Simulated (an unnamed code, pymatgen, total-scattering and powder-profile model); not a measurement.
# Nanoparticles of Mg2CoS4: total scattering

Space group Cm (no. 8), a = 12.6389 Å, b = 3.3627 Å, c = 6.3508 Å, β = 97.70°.

| site | atom | x | y | z |
| --- | --- | --- | --- | --- |
| 2a | Co | 0.2490 | 0 | 0.2249 |
| 2a | S | 0.1466 | 1/2 | 0.0364 |
| 2a | S | 0.3608 | 0 | 0.9671 |
| 2a | S | 0.3487 | 1/2 | 0.3932 |
| 2a | S | 0.1414 | 0 | 0.4734 |
| 2a | Mg | 0.2522 | 1/2 | 0.7200 |
| 2a | Mg | 0.4982 | 1/2 | 0.1527 |

The structure is made up (other elements in a known structure type) and was relaxed with DFT (PBE) in that symmetry; it need not be stable.

The strongest bulk X-ray lines for comparison, Q = 2π/d in Å⁻¹: 0.998 (001), 1.003 (200), 1.507 (201), 1.935 (110), 2.111 (2 0 -2), 2.118 (4 0 -1), 2.146 (1 1 -1), 2.208 (111), 2.399 (310), 2.520 (3 1 -1), 2.634 (4 0 -2), 2.675 (311), 3.014 (402), 3.029 (2 0 -3).

Particles are cut from the crystal about its first atom and not relaxed, so they need not be stoichiometric, and a nominal size takes in whole layers of atoms alone. The x-ray intensity is calculated by the Debye equation, I(Q) = Σ fi fj sin(Qr)/(Qr), with B = 0.97 Å², in vacuum. Maxima above Q = 0.8 Å⁻¹ and a tenth of the highest that stand out by 2 % of it or more (shoulders and weak bumps aren't listed), 20 at most, are given as Q in Å⁻¹ (height with the highest as 100, FWHM above the lower neighbouring dip in Å⁻¹, a dash where overlap or the end of the range hides it). Those well below the first Bragg line are fringes of the particle's shape; in small particles that line itself broadens and may shift down.

A sphere (diameter 20 Å), Co35S126Mg66, 227 atoms:

0.94 (100, 0.28), 2.17 (41, -), 2.64 (63, 0.28), 3.43 (35, -), 5.37 (19, 0.38).

A sphere (diameter 36 Å), Co187S723Mg365, 1275 atoms:

0.99 (100, 0.20), 2.19 (42, 0.23), 2.66 (75, 0.19), 3.20 (27, -), 3.49 (30, 0.15), 3.97 (29, -), 4.30 (15, -), 4.56 (16, 0.15), 5.33 (16, 0.33).

A plate (diameter 48 Å, thickness along c 10.5 Å), Co127S528Mg279, 934 atoms:

1.01 (100, -), 2.18 (37, -), 2.65 (68, 0.23), 3.17 (34, 0.38), 3.75 (35, -), 3.98 (35, -), 4.55 (18, 0.21), 5.47 (19, -).

Another particle, a sphere, gives: 1.00 (100, 0.22), 2.18 (40, 0.29), 2.65 (72, 0.22), 3.20 (28, -), 3.49 (31, 0.18), 3.94 (30, -), 4.55 (16, -), 5.35 (17, 0.32).

**Question.** How large is it?

Scherrer's relation in Q reads D ≈ 2π × 0.9/ΔQ. The narrowest strong maximum with a readable width, at 3.49 Å⁻¹ with ΔQ = 0.18 Å⁻¹, gives 32 Å. That is rough: merged lines widen a maximum, a width read above overlapping tails runs narrow, and for a sphere the mean column length is 3/4 of the diameter; in other shapes each line measures the size along its own normal. The particle was a sphere (diameter 30 Å), Co111S432Mg207, 750 atoms.

Small-angle scattering of one of these particles (intensity per atom):

```csv
Q (Å⁻¹),I
0.020,2.01e+05
0.024,1.99e+05
0.029,1.97e+05
0.036,1.93e+05
0.043,1.88e+05
0.053,1.8e+05
0.064,1.69e+05
0.078,1.54e+05
0.094,1.34e+05
0.115,1.09e+05
0.139,7.88e+04
0.169,4.74e+04
0.205,2.02e+04
0.249,3.93e+03
0.303,59
0.367,1.43e+03
0.446,614
0.542,99.3
0.658,152
0.798,155
0.969,481
1.177,85.7
1.429,46.3
```

Q: What do the Guinier range and the first minimum give?

ln I against Q² below Q Rg ≈ 1.1 gives Rg = 11.9 Å (from the coordinates, 11.7 Å). A uniform sphere has Rg = √(3/5) R, so R ≈ 15.4 Å, and its first minimum at QR = 4.49; the minimum of the full curve, at 0.300 Å⁻¹, gives R ≈ 15.0 Å. It is the sphere (diameter 30 Å).

Wall times in the study that this comes from, which may hold more runs than are used here (Mg2CoS4), all on 4 threads of Arm Neoverse V2, shared host:

| program | run | level | atoms | k-mesh | cutoff | wall time |
| --- | --- | --- | --- | --- | --- | --- |
| pymatgen | X-ray powder pattern | – | – | – | – | 1.3 s |
| unnamed code | cell relaxation | PBE, spin-polarised | 7 | 8×8×5 | 420 eV | 15 min |

[Logs are printed without paths, hosts, clocks, repeated set-up lines and the standing remarks that a program may print on its own settings, such as how far it seeks lower states.]

[A formula made up here can match a known compound.]
